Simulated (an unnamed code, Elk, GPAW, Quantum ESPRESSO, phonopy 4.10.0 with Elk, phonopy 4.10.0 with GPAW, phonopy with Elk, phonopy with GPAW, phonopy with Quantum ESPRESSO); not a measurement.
# CaRe (Pm-3m): modes at Γ in several programs, part 2 of 2

Is this structure of CaRe (Pm-3m) stable at the zone centre, and do the programs agree?

Quantum ESPRESSO 7.5; DFT PBEsol, plane waves, GBRV ultrasoft pseudopotentials (first level; the others are named where they enter).

So far, highest optical zone-centre mode (no LO-TO term) (cm⁻¹): step 5 (force constants by phonopy, Quantum ESPRESSO PBEsol (own …) 236.

The structure was built from a prototype and need not be the compound's stable phase.

## (7) From forces to phonons, GPAW LDA

Level of this step: DFT LDA, scalar-relativistic, plane waves, GPAW PAW setups (phonopy 4.10.0 with GPAW).

Input file phonons.py:

```python
import numpy as np
import phonopy

ph = phonopy.load('phonopy_disp.yaml', produce_fc=False, is_nac=False)
f = np.load('forces.npy')
ph.forces = f - f.mean(axis=1, keepdims=True)
ph.produce_force_constants()
ph.symmetrize_force_constants()
ph.run_qpoints([[0, 0, 0]])
print('THz', np.round(ph.qpoints.frequencies[0], 3))
ph.set_irreps([0, 0, 0], degeneracy_tolerance=0.05)
ph.show_irreps()
```

Started as:

```console
python phonons.py
```

The log of the run:

```text
THz [-0.     0.     0.     6.942  6.942  6.942]

-------------------------------
  Irreducible representations
-------------------------------
q-point: [0. 0. 0.]
Point group: m-3m
Point group at q-point: m-3m

Original rotation matrices:

     1         2         3         4         5         6
 --------  --------  --------  --------  --------  --------
  1  0  0  -1  0  0   0 -1  0   0  1  0  -1  0  0   1  0  0
  0  1  0   0 -1  0   1  0  0  -1  0  0   0 -1  0   0  1  0
  0  0  1   0  0 -1   0  0  1   0  0 -1   0  0  1   0  0 -1

     7         8         9        10        11        12
 --------  --------  --------  --------  --------  --------
  0  1  0   0 -1  0   1  0  0  -1  0  0   0 -1  0   0  1  0
 -1  0  0   1  0  0   0 -1  0   0  1  0  -1  0  0   1  0  0
  0  0  1   0  0 -1   0  0 -1   0  0  1   0  0 -1   0  0  1

    13        14        15        16        17        18
 --------  --------  --------  --------  --------  --------
 -1  0  0   1  0  0   0  1  0   0 -1  0   0  0  1   0  0 -1
  0  1  0   0 -1  0   1  0  0  -1  0  0   1  0  0  -1  0  0
  0  0 -1   0  0  1   0  0 -1   0  0  1   0  1  0   0 -1  0

    19        20        21        22        23        24
 --------  --------  --------  --------  --------  --------
  0  0  1   0  0 -1   0  0  1   0  0 -1   0  0  1   0  0 -1
  0 -1  0   0  1  0  -1  0  0   1  0  0   0  1  0   0 -1  0
  1  0  0  -1  0  0   0 -1  0   0  1  0  -1  0  0   1  0  0

    25        26        27        28        29        30
 --------  --------  --------  --------  --------  --------
  0  0 -1   0  0  1   0  0 -1   0  0  1   0  0 -1   0  0  1
  1  0  0  -1  0  0   0 -1  0   0  1  0  -1  0  0   1  0  0
  0 -1  0   0  1  0  -1  0  0   1  0  0   0  1  0   0 -1  0

    31        32        33        34        35        36
 --------  --------  --------  --------  --------  --------
  0  0 -1   0  0  1   0  1  0   0 -1  0   1  0  0  -1  0  0
[...]
37        38        39        40        41        42
 --------  --------  --------  --------  --------  --------
[...]
43        44        45        46        47        48
 --------  --------  --------  --------  --------  --------
[...]
Transformation matrix:

 1.000  0.000  0.000
 0.000  1.000  0.000
 0.000  0.000  1.000

Rotation matrices after transformation matrix:

     E         i        C4        S4       C4^2       sgh
 --------  --------  --------  --------  --------  --------
[...]
C4        S4       C4^2       sgh       C2        sgd
 --------  --------  --------  --------  --------  --------
[...]
C4^2       sgh       C2        sgd       C3        S6
 --------  --------  --------  --------  --------  --------
[...]
C2        sgd       C3        S6        C4        S4
 --------  --------  --------  --------  --------  --------
[...]
C3        S6        C2        sgd       C3        S6
 --------  --------  --------  --------  --------  --------
[...]
C4        S4        C3        S6        C4        S4
 --------  --------  --------  --------  --------  --------
[...]
0  1  0   0 -1  0   0  0  1   0  0 -1   0  0  1   0  0 -1
  1  0  0  -1  0  0   1  0  0  -1  0  0   0 -1  0   0  1  0

    C3        S6        C2        sgd       C3        S6
 --------  --------  --------  --------  --------  --------
  0 -1  0   0  1  0  -1  0  0   1  0  0   0 -1  0   0  1  0
  0  0  1   0  0 -1   0  0  1   0  0 -1   0  0 -1   0  0  1
 -1  0  0   1  0  0   0  1  0   0 -1  0   1  0  0  -1  0  0

    C2        sgd       C3        S6        C4        S4
 --------  --------  --------  --------  --------  --------
 -1  0  0   1  0  0   0  1  0   0 -1  0   1  0  0  -1  0  0
  0  0 -1   0  0  1   0  0 -1   0  0  1   0  0 -1   0  0  1
  0 -1  0   0  1  0  -1  0  0   1  0  0   0  1  0   0 -1  0

Character table:

  1 (   0.000): T1u
    ( 3,   0.0) ( 3, 180.0) ( 1,   0.0) ( 1, 180.0) ( 1, 180.0) ( 1,   0.0)
    ( 1,   0.0) ( 1, 180.0) ( 1, 180.0) ( 1,   0.0) ( 1, 180.0) ( 1,   0.0)
    ( 1, 180.0) ( 1,   0.0) ( 1, 180.0) ( 1,   0.0) ( 0,   0.0) ( 0,   0.0)
    ( 1, 180.0) ( 1,   0.0) ( 0,   0.0) ( 0,   0.0) ( 1,   0.0) ( 1, 180.0)
    ( 0,   0.0) ( 0,   0.0) ( 1, 180.0) ( 1,   0.0) ( 0,   0.0) ( 0,   0.0)
    ( 1,   0.0) ( 1, 180.0) ( 0,   0.0) ( 0,   0.0) ( 1,   0.0) ( 1, 180.0)
    ( 0,   0.0) ( 0,   0.0) ( 1, 180.0) ( 1,   0.0) ( 0,   0.0) ( 0,   0.0)
    ( 1, 180.0) ( 1,   0.0) ( 0,   0.0) ( 0,   0.0) ( 1,   0.0) ( 1, 180.0)

  4 (   6.942): T1u
    ( 3,   0.0) ( 3, 180.0) ( 1,   0.0) ( 1, 180.0) ( 1, 180.0) ( 1,   0.0)
    ( 1,   0.0) ( 1, 180.0) ( 1, 180.0) ( 1,   0.0) ( 1, 180.0) ( 1,   0.0)
    ( 1, 180.0) ( 1,   0.0) ( 1, 180.0) ( 1,   0.0) ( 0,   0.0) ( 0,   0.0)
    ( 1, 180.0) ( 1,   0.0) ( 0,   0.0) ( 0,   0.0) ( 1,   0.0) ( 1, 180.0)
    ( 0,   0.0) ( 0,   0.0) ( 1, 180.0) ( 1,   0.0) ( 0,   0.0) ( 0,   0.0)
    ( 1,   0.0) ( 1, 180.0) ( 0,   0.0) ( 0,   0.0) ( 1,   0.0) ( 1, 180.0)
    ( 0,   0.0) ( 0,   0.0) ( 1, 180.0) ( 1,   0.0) ( 0,   0.0) ( 0,   0.0)
    ( 1, 180.0) ( 1,   0.0) ( 0,   0.0) ( 0,   0.0) ( 1,   0.0) ( 1, 180.0)
```

Numbers from this step:

```
highest optical zone-centre mode (no LO-TO term) : 231.6 cm⁻¹
lowest optical zone-centre mode                  : 231.6 cm⁻¹
```

No LO-TO term; unit eigenvectors of the mass-weighted matrix. Modes at Γ, with each element's share of the kinetic energy:

| mode | frequency (cm⁻¹) | symmetry | Ca % | Re % |
| --- | --- | --- | --- | --- |
| 1 | 0.0 | T1u | 18 | 82 |
| 2 | 0.0 | T1u | 18 | 82 |
| 3 | 0.0 | T1u | 18 | 82 |
| 4 | 231.6 | T1u | 82 | 18 |
| 5 | 231.6 | T1u | 82 | 18 |
| 6 | 231.6 | T1u | 82 | 18 |

The highest optical mode goes from 236 cm⁻¹ in the first level to 232 cm⁻¹ in the same cell, which was relaxed with PBEsol and not with LDA.

## (8) Side by side: Quantum ESPRESSO PBEsol GBRV ultrasoft 40 (own cell) and GPAW LDA 500

Both runs label their modes, so like is set beside like.

Worked out from the results:

- root-mean-square difference: 4.76 cm⁻¹
- largest difference: 4.76 cm⁻¹

Optical modes, paired by symmetry label. Frequencies side by side, by row:

| q (reciprocal lattice) | mode | Quantum ESPRESSO PBEsol GBRV ultrasoft 40 (own cell) (cm⁻¹) | GPAW LDA 500 (cm⁻¹) |
| --- | --- | --- | --- |
| 0 0 0 | 4 | 236.3 | 231.6 |
| 0 0 0 | 5 | 236.3 | 231.6 |
| 0 0 0 | 6 | 236.3 | 231.6 |

The largest difference on the solved modes is 4.8 cm⁻¹, 2.0 % of the first level's highest frequency, on a mode that goes from 236 to 232 cm⁻¹.

## (9) Displaced cells, Elk PBEsol

An all-electron basis needs no pseudopotential; its forces carry a basis error. Each shift is made both ways, which removes forces left at rest.

This step: DFT PBEsol, all-electron LAPW, scalar-relativistic valence (Elk 11.2.3 (patched)).

Input file forces.py:

```python
import os
import numpy as np
from ase.io import read, write
from ase.calculators.elk import ELK, ElkProfile
from glob import glob

def calculator(label):
    return ELK(profile=ElkProfile(command='elk', sppath=os.path.abspath('species') + '/'), directory=label, tasks=[0], xctype=22, ngridk=np.array((12, 12, 12)),
               rgkmax=7.5, gmaxvr=14.0, lmaxo=8, lmaxapw=10, stype=3, swidth=0.00367, epspot=1e-8, epsengy=1e-6, maxscl=200, mixtype=3, nempty=6)

forces = []
for name in sorted(glob('POSCAR-*')):
    atoms = read(name, format='vasp')
    atoms.calc = calculator(name.replace('POSCAR', 'disp'))
    forces.append(atoms.get_forces())
    print(name, 'energy', round(atoms.get_potential_energy(), 6), 'eV  largest force', round(float(abs(forces[-1]).max()), 5), 'eV/A', flush=True)
np.save('forces.npy', np.array(forces))
```

Input file POSCAR:

```
Ca Re
 1.0000000000000000
     3.3957830000000011    0.0000000000000000    0.0000000000000000
     0.0000000000000000    3.3957830000000011    0.0000000000000000
     0.0000000000000000    0.0000000000000000    3.3957830000000011
 Ca  Re 
   1   1
Direct
  0.0000000000000000  0.0000000000000000  0.0000000000000000
  0.5000000000000000  0.5000000000000000  0.5000000000000000
```

Input file displace.py:

```python
import phonopy
from phonopy.interface.calculator import read_crystal_structure, write_supercells_with_displacements

cell, info = read_crystal_structure('POSCAR', interface_mode='vasp')
ph = phonopy.Phonopy(cell, supercell_matrix=[1, 1, 1], primitive_matrix='P')
ph.generate_displacements(distance=0.03, is_plusminus=True)
write_supercells_with_displacements('vasp', ph.supercell, ph.supercells_with_displacements)
ph.save('phonopy_disp.yaml')
print(len(ph.supercells_with_displacements), 'displaced supercells of', len(ph.supercell), 'atoms')
```

Started as:

```console
python displace.py
OMP_NUM_THREADS=2 python forces.py
```

The log of the run:

```text
POSCAR-001 energy -473277.458788 eV  largest force 0.21751 eV/A
POSCAR-002 energy -473277.458793 eV  largest force 0.21804 eV/A
POSCAR-003 energy -473277.458793 eV  largest force 0.21804 eV/A
POSCAR-004 energy -473277.458788 eV  largest force 0.21751 eV/A
```

Worked out from the results:

```
net force left over, by displaced cell : 0, 0, 0, 0 eV/Å
```

The largest force component is 0.22 eV/Å.

## (10) Force constants by phonopy, Elk PBEsol

phonons.py is that of step 7.

Started as:

```console
python phonons.py
```

The log of the run:

```text
THz [-0.     0.     0.     7.335  7.335  7.335]

-------------------------------
  Irreducible representations
-------------------------------
q-point: [0. 0. 0.]
Point group: m-3m
Point group at q-point: m-3m

Original rotation matrices:

     1         2         3         4         5         6
 --------  --------  --------  --------  --------  --------
  1  0  0  -1  0  0   0 -1  0   0  1  0  -1  0  0   1  0  0
  0  1  0   0 -1  0   1  0  0  -1  0  0   0 -1  0   0  1  0
  0  0  1   0  0 -1   0  0  1   0  0 -1   0  0  1   0  0 -1

     7         8         9        10        11        12
 --------  --------  --------  --------  --------  --------
[...]
13        14        15        16        17        18
 --------  --------  --------  --------  --------  --------
[...]
37        38        39        40        41        42
[...]
43        44        45        46        47        48
[...]
Transformation matrix:

 1.000  0.000  0.000
 0.000  1.000  0.000
 0.000  0.000  1.000

[...]
C4        S4       C4^2       sgh       C2        sgd
[...]
C4^2       sgh       C2        sgd       C3        S6
[...]
C2        sgd       C3        S6        C4        S4
[...]
C3        S6        C2        sgd       C3        S6
[...]
C4        S4        C3        S6        C4        S4
[...]
C3        S6        C2        sgd       C3        S6
 --------  --------  --------  --------  --------  --------
[...]
C2        sgd       C3        S6        C4        S4
 --------  --------  --------  --------  --------  --------
[...]
0  0 -1   0  0  1   0  0 -1   0  0  1   0  0 -1   0  0  1
  0 -1  0   0  1  0  -1  0  0   1  0  0   0  1  0   0 -1  0

Character table:

  1 (  -0.000): T1u
    ( 3,   0.0) ( 3, 180.0) ( 1,   0.0) ( 1, 180.0) ( 1, 180.0) ( 1,   0.0)
    ( 1,   0.0) ( 1, 180.0) ( 1, 180.0) ( 1,   0.0) ( 1, 180.0) ( 1,   0.0)
    ( 1, 180.0) ( 1,   0.0) ( 1, 180.0) ( 1,   0.0) ( 0,   0.0) ( 0,   0.0)
[...]
4 (   7.335): T1u
[...]
( 0,   0.0) ( 0,   0.0) ( 1, 180.0) ( 1,   0.0) ( 0,   0.0) ( 0,   0.0)
    ( 1, 180.0) ( 1,   0.0) ( 0,   0.0) ( 0,   0.0) ( 1,   0.0) ( 1, 180.0)
```

Numbers from this step:

| Quantity | Value |
| --- | --- |
| highest optical zone-centre mode (no LO-TO term) | 244.7 cm⁻¹ |
| lowest optical zone-centre mode | 244.7 cm⁻¹ |

No LO-TO term; unit eigenvectors of the mass-weighted matrix. The modes at Γ (shares of kinetic energy by element, %):

| mode | frequency (cm⁻¹) | symmetry | Ca % | Re % |
| --- | --- | --- | --- | --- |
| 1 | 0.0 | T1u | 18 | 82 |
| 2 | 0.0 | T1u | 18 | 82 |
| 3 | 0.0 | T1u | 18 | 82 |
| 4 | 244.7 | T1u | 82 | 18 |
| 5 | 244.7 | T1u | 82 | 18 |
| 6 | 244.7 | T1u | 82 | 18 |

The highest optical mode goes from 236 cm⁻¹ in the first level to 245 cm⁻¹ in the same cell.

## (11) Side by side: Quantum ESPRESSO PBEsol GBRV ultrasoft 40 (own cell) and Elk PBEsol

Numbers from this step:

| Item | Value |
| --- | --- |
| root-mean-square difference | 8.31 cm⁻¹ |
| largest difference | 8.31 cm⁻¹ |

Optical modes, paired by symmetry label. Frequencies side by side, by row:

| q (reciprocal lattice) | mode | Quantum ESPRESSO PBEsol GBRV ultrasoft 40 (own cell) (cm⁻¹) | Elk PBEsol (cm⁻¹) |
| --- | --- | --- | --- |
| 0 0 0 | 4 | 236.3 | 244.7 |
| 0 0 0 | 5 | 236.3 | 244.7 |
| 0 0 0 | 6 | 236.3 | 244.7 |

The largest difference on the solved modes is 8.3 cm⁻¹, 3.5 % of the first level's highest frequency, on a mode that goes from 236 to 245 cm⁻¹.

## (12) All levels side by side

Results are set side by side.

Optical modes at the zone centre, no LO-TO term. Levels:

| level | volume (Å³/atom) | highest (cm⁻¹) | median (cm⁻¹) | lowest optical (cm⁻¹) | imaginary modes |
| --- | --- | --- | --- | --- | --- |
| Quantum ESPRESSO PBEsol GBRV ultrasoft 40 (own cell) | 19.58 | 236.3 | 236.3 | 236.3 | 0 |
| GPAW LDA 500 | 19.58 | 231.6 | 231.6 | 231.6 | 0 |
| Elk PBEsol | 19.58 | 244.7 | 244.7 | 244.7 | 0 |

The highest mode spans 231.6 to 244.7 cm⁻¹ over the rows.

## (13) Summary of results

| Property | Result |
| --- | --- |
| space group after relaxation | Pm-3m |
| highest and lowest optical mode, Quantum ESPRESSO PBEsol GBRV ultrasoft 40 (own cell) | 236 and 236 cm⁻¹ |
| highest and lowest optical mode, GPAW LDA 500 | 232 and 232 cm⁻¹ |
| highest and lowest optical mode, Elk PBEsol | 245 and 245 cm⁻¹ |
| highest optical zone-centre mode (no LO-TO term) (first level) | 236.3 cm⁻¹ |

With Quantum ESPRESSO PBEsol the optical modes of CaRe at the zone centre lie at 236 cm⁻¹, so it is stable at Γ. In the first level's cell, GPAW LDA 500 misses Quantum ESPRESSO PBEsol GBRV ultrasoft 40 by 2.0 %, and Elk PBEsol, the farthest, misses it by 3.5 % of its highest frequency (root mean square). GPAW LDA 500 and Elk PBEsol stand 5.5 % apart by the same measure. Elk is the one all-electron program here; Quantum ESPRESSO PBEsol GBRV ultrasoft 40 (own cell) comes nearest to it, within 3.5 %. No row of the table has an imaginary mode at the zone centre; other wavevectors were not solved. These are harmonic frequencies at zero temperature: anharmonic shifts and linewidths and thermal expansion are left out. Spin-orbit coupling is left out, which can matter for the heavy elements here. In a metal the frequencies hang on the k mesh and the smearing, most of all near Kohn anomalies. The runs are without spin polarisation, although the cell has an odd electron count or an open d or f shell, so a magnetic state was not tested. The unnamed code's run uses PAW files made for PBE under another functional. The structure is a hypothetical one, built on a prototype. The electrons are smeared by 0.1 eV in the forces, which acts like an electron temperature; in a metal or semimetal, modes can move by several per cent with it and with the k mesh.

[Host names and launcher messages were left out of these logs when they were recorded.]

[Logs are printed without paths, hosts, clocks, repeated set-up lines and the standing remarks that a program may print on its own settings, such as how far it seeks lower states.]

[Hosts, paths, dates, database ids (printed as entryN), source tags and the programs' standing remarks are cut or masked in the printed files.]
